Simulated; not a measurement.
# Settings and their price: generalised stacking fault on (111) (glide set) of a GaP-AlP solid solution (72 atoms)

The cell holds 72 atoms: 18 Al, 36 P and 18 Ga. Its edges and angles: a = 6.683 Å, b = 11.576 Å, c = 20.062 Å, α = 90.0°, β = 72.2°, γ = 90.0°. It derives from GaP and AlP. Zinc-blende GaP lattice (a = 5.4569 Å, the value set for the mixture), cell with z along [111], 1 x 3 x 2 periods; the third cell vector is tilted by 0.917 of 1/2[11-2] and lengthened by 0.2 Å, so the cell holds one fault (glide set); displaced by a Gaussian of 0.01 Å; 18 of 36 Ga sites given to Al at random (lattice constant by Vegard's rule between GaP and AlP).

Geometry: as built.

Reference run: Kohn-Sham DFT, PBE, PAW (set soft_2), plane waves, cutoff 420 eV, k-mesh 2×1×1, fermi-dirac smearing of 0.05 eV.

| Property | Result |
| --- | --- |
| r.m.s. force component | 1.871 eV/Å |
| pressure | 4.216 GPa |
| gap (highest filled to lowest empty level) | 0.668 eV |
| SCF cycles | 8 |
| time | 45 s on 4 threads of Arm Neoverse V2, shared host |

Q: Estimate how much each variant changes the results, and its time and memory.
- cutoff 200 eV
- cutoff 350 eV
- accuracy high
- support functions low
- functional RPBE
- dispersion D4
- Γ point alone

Each row is set against the plane-wave reference (Kohn-Sham DFT, PBE, PAW (set soft_2), plane waves; r.m.s. force component 1.87 eV/Å). Energies are set beside the reference only for runs with its functional, potentials and electron count. The program adds a Pulay correction for the finite basis to its stress, so pressure follows the cutoff otherwise than in a code without one. Times are for 4 threads of Arm Neoverse V2, shared host. The reference's time includes the DOS and grids, which some other runs skip.

```csv
run,"Δ force, r.m.s. (meV/Å)",share of r.m.s. force (%),Δ energy (meV/atom),Δ pressure (GPa),Δ gap (eV),cycles,time,host memory (GiB)
reference,-,-,-,-,-,8,45 s,4.5
cutoff 200 eV,48.6,2.60,2370,0.564,0.114,11,16 s,1.8
cutoff 350 eV,2.06,0.11,6.64,0.0384,9.0e-4,8,32 s,3.5
accuracy high,0.011,6.0e-4,0,0,1.0e-4,11,47 s,4.7
support functions low,0.36,0.0193,-0.875,0.0069,-5.0e-4,11,2 min,2.1
functional RPBE,35.4,1.89,-,1.89,0.0962,9,41 s,4.5
dispersion D4,3.54,0.189,-,-2.92,0,8,41 s,4.5
Γ point alone,111,5.92,-14.9,-0.527,0.0065,9,16 s,1.6
```

Among the changes of functional, dispersion, potentials or spin set against this reference, functional RPBE moves the forces most, by 35 meV/Å r.m.s. (1.9 %). Among numerical settings the force difference runs from 0.011 meV/Å (accuracy high) to 111 meV/Å (Γ point alone). At 72 atoms the run with support functions low takes roughly 2.7 times the time of plane waves (whose run also made extra analyses, so the like-for-like ratio is larger), in 11 SCF cycles against 8. Differences between support functions and plane waves include what basis error the plane-wave run still has. 

[Logs are printed without paths, hosts, clocks, repeated set-up lines and the standing remarks that a program may print on its own settings, such as how far it seeks lower states.]

[Hosts, paths, dates, database ids (printed as entryN), source tags and the programs' standing remarks are cut or masked in the printed files.]
